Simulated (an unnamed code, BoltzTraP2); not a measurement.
# Carriers in KScS2 (invented, chalcopyrite type), part 2 of 4

Aim: where do the bands of KScS2 (invented, chalcopyrite type) have their extrema, how heavy are electrons and holes, and what Seebeck coefficient follows?

unnamed code; DFT PBEsol, scalar-relativistic, plane waves, PAW.

So far, gap on the ground-state mesh (eV): step 2 (a first look on a coarse mesh) 1.79; step 3 (relaxing cell and atoms) 3.00. The relaxed cell has a = 7.069, c = 9.115 Å (conventional setting).

**4. Relaxation**

Gaps and masses hang on the geometry, which is therefore relaxed at this level first.

File input.yaml:

```yaml
crystal:
  lattice:
    - [-3.5347440034, 3.5347440034, 4.5575228536]
    - [3.5347440034, -3.5347440034, 4.5575228536]
    - [3.5347440034, 3.5347440034, -4.5575228536]
  atoms:
    - { symbol: K, position: [0.0, 0.0, 0.0] }
    - { symbol: K, position: [0.75, 0.25, 0.5] }
    - { symbol: Sc, position: [0.5, 0.5, 0.0] }
    - { symbol: Sc, position: [0.25, 0.75, 0.5] }
    - { symbol: S, position: [0.375, 0.7964178799, 0.9214178799] }
    - { symbol: S, position: [0.875, 0.4535821201, 0.0785821201] }
    - { symbol: S, position: [0.2035821201, 0.125, 0.5785821201] }
    - { symbol: S, position: [0.5464178799, 0.625, 0.4214178799] }
kpoints:
  mp_grid: { grid: [6, 6, 6] }
hamiltonian:
  xc: pbesol
scf:
  occupations: { method: gaussian, width: 0.02 }
output:
  forces: true
  stress: true
  eigenvalues: true
  write_density: true
  write_potential: true
  elf: true
  volumetric_format: npy
relax:
  adjacent_minimum: "off"
  f_tol: 0.005
  max_steps: 80
  cell: { stress_tol: 0.05 }
```

Run with:

```bash
$ dft run input.yaml --threads 4 --pin off --max-ram 9216MiB --backend cpu --events-out ev --progress --plain --runs-dir out
```

Numbers of over 12 decimals in the logs are rounded to 6 here.

The program printed:

```text
[...]
Crystal: 8 atoms, lattice volume = 227.774 Å³
Basis set: ecut = 420 eV, 4467 PW (Γ), exchange–correlation on 96×96×96 points (8 copies of the dense FFT grid, shifted against one another)
Bands: 40, of which v1, the nominal top of the filled ones, is band 32 counted from 1 (31 counted from 0)
Symmetry: 8 space group operations
[...]
k-points: 30 of 216 (time reversal used)
[...]
SCF iter   1: F=—  HF=-10807.223076 eV  |F-HF|=—  |Δ(HF+E_count)|=         —  Δρ=3.36e-3  dr2=4.10e-2  ethr=1.77e-3  ⟨swp⟩=7.8  Hψ=5369  notcnv=0
[...]
SCF iter   7: F=-10807.212124 eV  HF=-10807.212124 eV  |F-HF|=4.15e-9  |Δ(HF+E_count)|=   1.08e-7  Δρ=1.15e-6  dr2=3.42e-9  ethr=1.27e-10  ⟨swp⟩=5.0  Hψ=6869  notcnv=0
SCF 1 converged in 7 iterations: F = -10807.212124 eV  dr2 = 3.42e-9
[...]
relax step   1: F+E_penalty+E_count = -10807.21212383 eV  Δ(F+E_penalty+E_count) = +0.000e0 eV  max|allowed force component| = 1.674e-2 eV/Å  Δτ_max = 0.0000 Å  P = -0.088 GPa  Ω = 227.774 Å³  (7 SCF iters, dr2 threshold 1.00e-7 eV, accepted)
Crystal: 8 atoms, lattice volume = 227.760 Å³
[...]
SCF iter   5: F=-10807.212829 eV  HF=-10807.212829 eV  |F-HF|=1.71e-8  |Δ(HF+E_count)|=   2.70e-7  Δρ=2.29e-6  dr2=1.47e-8  ethr=9.48e-11  ⟨swp⟩=9.6  Hψ=7767  notcnv=0
SCF 2 converged in 5 iterations: F = -10807.212829 eV  dr2 = 1.47e-8
relax step   2: F+E_penalty+E_count = -10807.21282901 eV  Δ(F+E_penalty+E_count) = -7.052e-4 eV  max|allowed force component| = 3.927e-4 eV/Å  Δτ_max = 0.0018 Å  P = +0.007 GPa  Ω = 227.760 Å³  energy of the carried Pulay correction = +3.672e-7 eV  (5 SCF iters, dr2 threshold 6.07e-8 eV, accepted)
Crystal: 8 atoms, lattice volume = 228.369 Å³
Basis set: ecut = 420 eV, 4483 PW (Γ), exchange–correlation on 96×96×96 points (8 copies of the dense FFT grid, shifted against one another)
[...]
SCF iter   6: F=-10807.213572 eV  HF=-10807.213572 eV  |F-HF|=4.65e-9  |Δ(HF+E_count)|=   8.50e-8  Δρ=9.71e-7  dr2=3.11e-9  ethr=3.08e-11  ⟨swp⟩=7.4  Hψ=6558  notcnv=0
SCF 3 converged in 6 iterations: F = -10807.213572 eV  dr2 = 3.11e-9
relax step   3: F+E_penalty+E_count = -10807.21357229 eV  Δ(F+E_penalty+E_count) = -7.433e-4 eV  max|allowed force component| = 7.712e-3 eV/Å  Δτ_max = 0.0019 Å  P = +0.060 GPa  Ω = 228.369 Å³  energy of the carried Pulay correction = -1.501e-5 eV  (6 SCF iters, dr2 threshold 1.97e-8 eV, accepted)
[...]
relax step   4: F+E_penalty+E_count = -10807.21376791 eV  Δ(F+E_penalty+E_count) = -1.956e-4 eV  max|allowed force component| = 3.959e-3 eV/Å  Δτ_max = 0.0011 Å  P = +0.029 GPa  Ω = 229.050 Å³  energy of the carried Pulay correction = -3.216e-5 eV  (6 SCF iters, dr2 threshold 1.42e-8 eV, accepted)
[...]
SCF iter   4: F=-10807.213798 eV  HF=-10807.213798 eV  |F-HF|=3.46e-11  |Δ(HF+E_count)|=  1.00e-10  Δρ=1.09e-7  dr2=3.39e-11  ethr=1.00e-12  ⟨swp⟩=6.4  Hψ=4983  notcnv=0
SCF 5 converged in 4 iterations: F = -10807.213798 eV  dr2 = 3.39e-11
[...]
relax step   5: F+E_penalty+E_count = -10807.21379850 eV  Δ(F+E_penalty+E_count) = -3.059e-5 eV  max|allowed force component| = 3.958e-3 eV/Å  Δτ_max = 0.0000 Å  P = +0.029 GPa  Ω = 229.050 Å³  stress off target by 3.12e-2 GPa  SCF on the basis re-selected at this cell (its energy is not comparable with the rows above)  (4 SCF iters)
basis re-selected at this cell: Δ(F+E_penalty+E_count) = -3.059e-5 eV, ΔP = -0.000 GPa vs the last step (what re-selecting the basis moved, of the pressure what is left beyond the Pulay correction that the steps carried, after the strain that the cell walked since its last selection, with what the two solves' SCF thresholds leave and, on support functions, any second-order correction that the steps lacked; it is no m [...]
SCF converged after 4 iterations
Free energy (F): -10807.213798 eV
[...]
Internal energy: -10807.213798 eV  (E = F + TS)
E sigma→0 (E₀):  -10807.213798 eV
Fermi energy:    4.619546 eV
[...]
--- Forces (eV/Å), atoms counted from 1 ---
  atom   1  K     -0.00000000    -0.00000000     0.00000000
  atom   2  K     -0.00000000    -0.00000000    -0.00000000
  atom   3  Sc     0.00000000     0.00000000     0.00000000
  atom   4  Sc     0.00000000    -0.00000000     0.00000000
  atom   5  S      0.00395782     0.00000000     0.00000000
  atom   6  S     -0.00395782     0.00000000     0.00000000
  atom   7  S      0.00000000    -0.00395782     0.00000000
  atom   8  S      0.00000000     0.00395782     0.00000000
  max |Σ_I F_I| component: 3.64e-17 eV/Å
--- Stress (GPa, compression-positive) ---
        0.031161       0.000000       0.000000
        0.000000       0.031161       0.000000
        0.000000       0.000000       0.025761
  P = ⅓ Tr σ = 0.0294 GPa (0.294 kbar)
--- Band table (eV; the first three rows and the last of 30) ---
  k-point 0: bands = [... 28 lower, 2.3628, 2.5111, 2.9552, 2.9552, 6.1501, 6.2221, 6.5359, 6.5359, ... 4 higher]
  k-point 1: bands = [... 28 lower, 2.3553, 2.6061, 2.8674, 2.9770, 6.2123, 6.2875, 6.4754, 6.4768, ... 4 higher]
  k-point 2: bands = [... 28 lower, 2.4771, 2.7349, 2.7841, 2.8943, 6.3445, 6.3607, 6.5200, 6.6709, ... 4 higher]
  k-point 29: bands = [... 28 lower, 2.6559, 2.6559, 3.0889, 3.0889, 6.3917, 6.3917, 6.6732, 6.6732, ... 4 higher]
--- Relaxed structure (4 steps of the walk, 4 accepted, 1 SCFs on fresh bases) ---
[...]
cell:  # Å, volume = 229.0501 Å³
    - [-3.518237, 3.518237, 4.626156]
    - [3.518237, -3.518237, 4.626156]
    - [3.518237, 3.518237, -4.626156]
  atoms:
    - { symbol: K, position: [0, 0, 0] }
    - { symbol: K, position: [0.75, 0.25, 0.5] }
    - { symbol: Sc, position: [0.5, 0.5, -1.9444181069194882e-19] }
    - { symbol: Sc, position: [0.25, 0.75, 0.5] }
    - { symbol: S, position: [0.375000, 0.795749, 0.920749] }
    - { symbol: S, position: [0.875, 0.454251, 0.079251] }
    - { symbol: S, position: [0.204251, 0.125, 0.579251] }
    - { symbol: S, position: [0.545749, 0.625, 0.420749] }
```

Run time: 27 s. Hardware: 4 threads of Arm Neoverse V2, shared host; peak memory 0.67 GiB.

Relaxation path:

| step | energy less that of the first step (eV) | largest force component (eV/Å) | pressure (GPa) | volume (Å³) |
| --- | --- | --- | --- | --- |
| 1 | 0.0000 | 0.0167 | -0.09 | 227.77 |
| 2 | -0.0007 | 0.0004 | 0.01 | 227.76 |
| 3 | -0.0014 | 0.0077 | 0.06 | 228.37 |
| 4 | -0.0016 | 0.0040 | 0.03 | 229.05 |
| 5* | -0.0017 | 0.0040 | 0.03 | 229.05 |

Relaxation steps marked * repeat the geometry before them on a plane-wave basis chosen anew for their cell, so energy and pressure can jump there.

Forces are held to the 8 operations that the run works with; a distortion that breaks them can't arise in this run.

| conventional cell, symmetrised | before | after | change |
| --- | --- | --- | --- |
| a (Å) | 7.069 | 7.036 | -0.5 % |
| b (Å) | 7.069 | 7.036 | -0.5 % |
| c (Å) | 9.115 | 9.252 | +1.5 % |
| volume (Å³/atom) | 28.47 | 28.63 | +0.6 % |

Numbers from this step:

* free energy: -10807.2138 eV
* pressure: 0.02936 GPa
* energy per atom: -1350.9017 eV
* volume per atom: 28.63 Å³
* gap on the ground-state mesh: 3.061 eV
* direct gap on the ground-state mesh: 3.195 eV

Valence density in the ab plane of the cell as run, not the conventional one, at fractional z = 0.500, with atoms of K and Sc within 0.2 Å of it. It is the smooth field of the valence electrons, not physical close to the nuclei.

Ten steps, logarithmic in the rise over the least value, from '0' (0.0 e/Å³) to '9' (7.1 e/Å³), each cell a mean:
```
2345432100000000001
1234442100111000000
0125775312222110000
0147998433444320000
0158998534555421000
0147997445656531000
0125765345656531000
0012322235555421000
0000001123444310000
0000000012222110000
0000000000111222100
0000000000012455310
0001100000025787530
0122211000036888631
1344432100036888631
3455542100025777521
3565653100013454212
3565653100001121012
3556543100000000001
```
Columns run along a (6.8 Å), rows up along b (6.8 Å). Atoms in or near the plane, at fractional coordinates: K at (0.75, 0.25), Sc at (0.25, 0.75).

Electrostatic potential energy in the ab plane of the cell as run, not the conventional one, at fractional z = 0.500, with atoms of K and Sc within 0.2 Å of it. With pseudopotentials it is smooth inside the atoms' cores, unlike the true potential.

Ten even steps from '_' (-44 eV) to '@' (9 eV), each cell a mean:
```
@@@@%%##%%%%@@@@@@@@@@@@@@@@@@@@@@@@@@
@@@@@@%%####%%%%@@@@@@@@@@@@@@@@@@@@@@
@@@@%%**==--++##@@@@@@@@@@@@@@@@@@@@@@
@@%%##--____::**%%@@%%%%%%@@@@@@@@@@@@
@@%%**..____..++%%%%++==++%%@@@@@@@@@@
@@%%**::____--**%%**::..::**@@@@@@@@@@
@@@@##++====**%%%%++::..::**@@@@@@@@@@
@@@@%%%%####%%@@@@##==--++%%@@@@@@@@@@
@@@@@@@@@@@@@@@@@@@@%%##%%@@@@@@@@@@@@
@@@@@@@@@@@@@@@@@@@@@@@@@@@@@@@@@@@@@@
@@@@@@@@@@@@@@@@@@@@@@@@@@@@%%@@@@@@@@
@@@@@@@@@@@@@@@@@@@@@@@@%%##****%%@@@@
@@@@@@@@@@@@@@@@@@@@@@%%##--..--**%%@@
@@@@@@@@@@@@@@@@@@@@@@%%==______==%%@@
@@@@%%%%%%@@@@@@@@@@@@%%==______==%%@@
@@%%++==++%%@@@@@@@@@@%%**--::--##%%@@
@@**::..::**@@@@@@@@@@@@%%##**##%%@@@@
@@++::..::##@@@@@@@@@@@@@@@@%%@@@@@@@@
@@##==--++%%@@@@@@@@@@@@@@@@@@@@@@@@@@
```
Columns run along a (6.8 Å; values clipped at the 3rd and 97th percentile), rows up along b (6.8 Å). Atoms in or near the plane, at fractional coordinates: K at (0.75, 0.25), Sc at (0.25, 0.75).

ELF in the ab plane of the cell as run, not the conventional one, at fractional z = 0.500, with atoms of K and Sc within 0.2 Å of it. It is the smooth field of the valence electrons, not physical close to the nuclei.

Ten even steps from '_' (0.01) to '@' (0.88), each cell a mean:
```
%%@@@@@@%%**==::____....__________..++
++****==--::..____::==++++==::______::
......--++**==....++##%%%%##++::______
____--##****##--::%%@@@@@@@@##==______
____++%%::::##====@@@@@@@@@@%%++..____
____--##**####--**@@%%**%%@@@@**..____
____..==####--::%%@@##**%%@@@@++..____
________....__--%%@@@@@@@@@@%%==..____
______________==##@@@@@@@@%%++..______
______________::++##%%%%**--__________
________________::====::__..::::..____
________________________--**%%%%**::__
__..::----::..________--%%@@@@@@@@++__
..++######**++::____..**@@@@##@@@@**__
==%%@@@@@@@@##++..__..##@@@@##@@@@==__
##@@@@@@@@@@%%**::____++@@@@@@@@##::..
@@@@%%##%%@@@@##--____::**%%@@##--__==
@@@@##**%%@@@@##--______..--==::__..**
@@@@@@@@@@@@%%++::________________::**
```
Columns run along a (6.8 Å), rows up along b (6.8 Å). Atoms in or near the plane, at fractional coordinates: K at (0.75, 0.25), Sc at (0.25, 0.75).

**5. Tight relaxation**

The runs that follow take small differences, which need a base closer to rest than an ordinary relaxation gives.

File input.yaml:

```yaml
crystal:
  lattice:
    - [-3.5182372235, 3.5182372235, 4.6261559229]
    - [3.5182372235, -3.5182372235, 4.6261559229]
    - [3.5182372235, 3.5182372235, -4.6261559229]
  atoms:
    - { symbol: K, position: [0.0, 0.0, 0.0] }
    - { symbol: K, position: [0.75, 0.25, 0.5] }
    - { symbol: Sc, position: [0.5, 0.5, 0.0] }
    - { symbol: Sc, position: [0.25, 0.75, 0.5] }
    - { symbol: S, position: [0.375, 0.7957489206, 0.9207489206] }
    - { symbol: S, position: [0.875, 0.4542510794, 0.0792510794] }
    - { symbol: S, position: [0.2042510794, 0.125, 0.5792510794] }
    - { symbol: S, position: [0.5457489206, 0.625, 0.4207489206] }
kpoints:
  mp_grid: { grid: [6, 6, 6] }
hamiltonian:
  xc: pbesol
scf:
  occupations: { method: fixed }
output:
  forces: true
  stress: true
  eigenvalues: true
relax:
  adjacent_minimum: "off"
  f_tol: 0.001
  max_steps: 60
  cell: { stress_tol: 0.01 }
```

The program printed:

```text
[...]
Crystal: 8 atoms, lattice volume = 229.050 Å³
Basis set: ecut = 420 eV, 4483 PW (Γ), exchange–correlation on 96×96×96 points (8 copies of the dense FFT grid, shifted against one another)
Bands: 40, of which v1, the nominal top of the filled ones, is band 32 counted from 1 (31 counted from 0)
Symmetry: 8 space group operations
[...]
k-points: 30 of 216 (time reversal used)
[...]
- [3.518684, 3.518684, -4.627800]
  atoms:
    - { symbol: K, position: [0, 0, 0] }
    - { symbol: K, position: [0.75, 0.25, 0.500000] }
    - { symbol: Sc, position: [0.5, 0.5, 0] }
    - { symbol: Sc, position: [0.25, 0.75, 0.500000] }
    - { symbol: S, position: [0.375, 0.795784, 0.920784] }
    - { symbol: S, position: [0.875, 0.454216, 0.079216] }
    - { symbol: S, position: [0.204216, 0.125000, 0.579216] }
    - { symbol: S, position: [0.545784, 0.625, 0.420784] }
[key lines of the parts left out:]
SCF converged after 5 iterations
Free energy (F): -10807.213814 eV
Fermi energy:    3.084007 eV
P = ⅓ Tr σ = 0.0013 GPa (0.013 kbar)
```

Run time: 16 s. Hardware: 4 threads; peak memory 0.67 GiB.

Little changed from the start: no atom moved by 0.005 Å and no cell edge by 0.1 %.

This step gave:

| Property | Result |
| --- | --- |
| pressure | 0.001269 GPa |
| volume per atom | 28.65 Å³ |
| gap on the ground-state mesh | 3.060 eV |
| direct gap on the ground-state mesh | 3.194 eV |

**6. Band mesh and path**

A mesh of 10×10×10 points at fixed density shows where the extrema lie and feeds the interpolation.

File input.yaml:

```yaml
crystal:
  lattice:
    - [-3.5186842265, 3.5186842265, 4.6277997489]
    - [3.5186842265, -3.5186842265, 4.6277997489]
    - [3.5186842265, 3.5186842265, -4.6277997489]
  atoms:
    - { symbol: K, position: [0.0, 0.0, 0.0] }
    - { symbol: K, position: [0.75, 0.25, 0.5] }
    - { symbol: Sc, position: [0.5, 0.5, 0.0] }
    - { symbol: Sc, position: [0.25, 0.75, 0.5] }
    - { symbol: S, position: [0.375, 0.7957837319, 0.9207837319] }
    - { symbol: S, position: [0.875, 0.4542162681, 0.0792162681] }
    - { symbol: S, position: [0.2042162681, 0.125, 0.5792162681] }
    - { symbol: S, position: [0.5457837319, 0.625, 0.4207837319] }
kpoints:
  mp_grid: { grid: [6, 6, 6] }
  band_path:
    path:
      - [[0.0, 0.0, 0.0], [0.0, 0.0, 0.5], [0.25, 0.25, 0.25], [0.0, 0.5, 0.0], [0.0, 0.0, 0.0], [0.5, 0.5, -0.5], [0.39452783, 0.60547217, -0.39452783]]
      - [[-0.39452783, 0.39452783, 0.39452783], [0.0, 0.0, 0.0]]
      - [[0.0, 0.0, 0.5], [-0.28905566, 0.28905566, 0.5]]
      - [[0.5, 0.5, -0.28905566], [0.5, 0.5, -0.5]]
    npoints: 8
hamiltonian:
  xc: pbesol
scf:
  occupations: { method: gaussian, width: 0.01 }
  n_extra_bands: 14
output:
  eigenvalues: true
  boltztrap: { nscf_kmesh: [10, 10, 10] }
checkpoint:
  read: start.run
  write: ck
  compress: false
  write_wavefunctions: false
  write_every: 100000
```

The program printed:

```text
Warning: checkpoint.read: basis.xc_grid differs: saved 2, current 1 (points along each axis for each point of the dense box; where the key is left out runs that use forces, runs that use the stress, dielectric runs by a finite field, finite-displacement phonons, runs of phonons.displacement_patterns under a GGA or a meta-GGA, phonons by method: dfpt, dielectric runs by the response, runs on support functions, runs on [...]
[...]
Crystal: 8 atoms, lattice volume = 229.190 Å³
Basis set: ecut = 420 eV, 4483 PW (Γ)
Bands: 46, of which v1, the nominal top of the filled ones, is band 32 counted from 1 (31 counted from 0)
Symmetry: 8 space group operations
[...]
k-points: 30 of 216 (time reversal used)
[...]
SCF iter   1: F=—  HF=-10807.213958 eV  |F-HF|=—  |Δ(HF+E_count)|=         —  Δρ=8.81e-7  dr2=8.99e-10  ethr=3.16e-7  ⟨swp⟩=3.8  Hψ=8939  notcnv=0
eigensolver tolerance schedule: the retry pair's looser diagonalisation over-reported the residual by 225047.91 of it (diagonalisation noise at an unbounded share of the residual, at the tolerance the schedule requests for it); recorded, not acted on — ethr = c·dr2/N_el stays at c = 1.0e-1
[...]
SCF iter   2: F=—  HF=-10807.213913 eV  |F-HF|=—  |Δ(HF+E_count)|=   4.54e-5  Δρ=5.10e-7  dr2=8.35e-10  ethr=1.40e-12  ⟨swp⟩=6.6  Hψ=4941  notcnv=0
SCF iter   3: F=-10807.213913 eV  HF=-10807.213913 eV  |F-HF|=5.82e-11  |Δ(HF+E_count)|=  1.09e-10  Δρ=3.06e-7  dr2=2.25e-10  ethr=1.30e-12  ⟨swp⟩=1.0  Hψ=2880  notcnv=0
SCF 1 converged in 3 iterations: F = -10807.213913 eV  dr2 = 2.25e-10
[...]
NSCF: frozen V_eff on 76 k-points
[...]
SCF converged after 3 iterations
Free energy (F): -10807.213913 eV
[...]
Internal energy: -10807.213913 eV  (E = F + TS)
E sigma→0 (E₀):  -10807.213913 eV
Fermi energy:    4.614229 eV
[...]
--- Band table (eV; the first three rows and the last of 30) ---
  k-point 0: bands = [... 28 lower, 2.3588, 2.5059, 2.9503, 2.9503, 6.1444, 6.2159, 6.5295, 6.5295, ... 10 higher]
  k-point 1: bands = [... 28 lower, 2.3512, 2.6010, 2.8625, 2.9721, 6.2066, 6.2815, 6.4689, 6.4705, ... 10 higher]
  k-point 2: bands = [... 28 lower, 2.4730, 2.7298, 2.7792, 2.8896, 6.3386, 6.3547, 6.5139, 6.6641, ... 10 higher]
  k-point 29: bands = [... 28 lower, 2.6512, 2.6512, 3.0840, 3.0840, 6.3857, 6.3857, 6.6669, 6.6669, ... 10 higher]
```

It took 31 s on 4 threads; peak memory 0.91 GiB; 2 min of CPU time.

This step gave:

```yaml
free_energy: -10807.2139 eV
```

The electronic bands at the labelled points (eV, zero at the Fermi level of the run; v1 is the highest filled band, c1 the lowest empty one):

| point | v4 | v3 | v2 | v1 | c1 | c2 | c3 | c4 |
| --- | --- | --- | --- | --- | --- | --- | --- | --- |
| Γ | -2.25 | -2.11 | -1.66 | -1.66 | 1.53 | 1.60 | 1.92 | 1.92 |
| halfway | -2.22 | -1.94 | -1.81 | -1.66 | 1.67 | 1.71 | 1.85 | 1.90 |
| X | -2.00 | -2.00 | -1.79 | -1.79 | 1.76 | 1.76 | 2.18 | 2.18 |
| halfway | -2.01 | -2.01 | -1.82 | -1.82 | 1.80 | 1.80 | 2.16 | 2.16 |
| P | -2.02 | -2.02 | -1.85 | -1.85 | 1.84 | 1.84 | 2.13 | 2.13 |
| halfway | -2.00 | -1.97 | -1.84 | -1.77 | 1.69 | 1.83 | 2.01 | 2.13 |
| N | -2.07 | -1.96 | -1.76 | -1.69 | 1.60 | 1.74 | 2.01 | 2.12 |
| halfway | -2.26 | -2.00 | -1.69 | -1.68 | 1.63 | 1.67 | 1.89 | 1.92 |
| Γ | -2.25 | -2.11 | -1.66 | -1.66 | 1.53 | 1.60 | 1.92 | 1.92 |
| halfway | -2.33 | -1.89 | -1.63 | -1.63 | 1.68 | 1.71 | 1.98 | 1.98 |
| M | -1.96 | -1.96 | -1.53 | -1.53 | 1.77 | 1.77 | 2.05 | 2.05 |
| halfway | -1.97 | -1.95 | -1.57 | -1.53 | 1.76 | 1.82 | 1.98 | 2.07 |
| S | -2.01 | -1.94 | -1.68 | -1.52 | 1.74 | 1.89 | 1.94 | 2.12 |
| jump to S0 | -2.01 | -1.94 | -1.68 | -1.52 | 1.74 | 1.89 | 1.94 | 2.12 |
| halfway | -2.13 | -1.98 | -1.79 | -1.62 | 1.67 | 1.68 | 1.88 | 1.98 |
| Γ | -2.25 | -2.11 | -1.66 | -1.66 | 1.53 | 1.60 | 1.92 | 1.92 |
| jump to X | -2.00 | -2.00 | -1.79 | -1.79 | 1.76 | 1.76 | 2.18 | 2.18 |
| halfway | -1.99 | -1.99 | -1.75 | -1.75 | 1.78 | 1.78 | 2.10 | 2.10 |
| R | -1.97 | -1.97 | -1.65 | -1.65 | 1.83 | 1.83 | 1.98 | 1.98 |
| jump to G | -1.97 | -1.97 | -1.65 | -1.65 | 1.83 | 1.83 | 1.98 | 1.98 |
| halfway | -1.96 | -1.96 | -1.57 | -1.57 | 1.80 | 1.80 | 2.00 | 2.00 |
| M | -1.96 | -1.96 | -1.53 | -1.53 | 1.77 | 1.77 | 2.05 | 2.05 |

The path shows an indirect gap of 3.05 eV (valence top between M and S, conduction bottom at Γ). The least direct gap is 3.19 eV.

[end of part 2 of 4]

[Launcher and loader lines and one remark on files are left out of these logs.]

[Logs are printed without paths, hosts, clocks, repeated set-up lines and the standing remarks that a program may print on its own settings, such as how far it seeks lower states.]

[Hosts, paths, dates, database ids (printed as entryN), source tags and the programs' standing remarks are cut or masked in the printed files.]
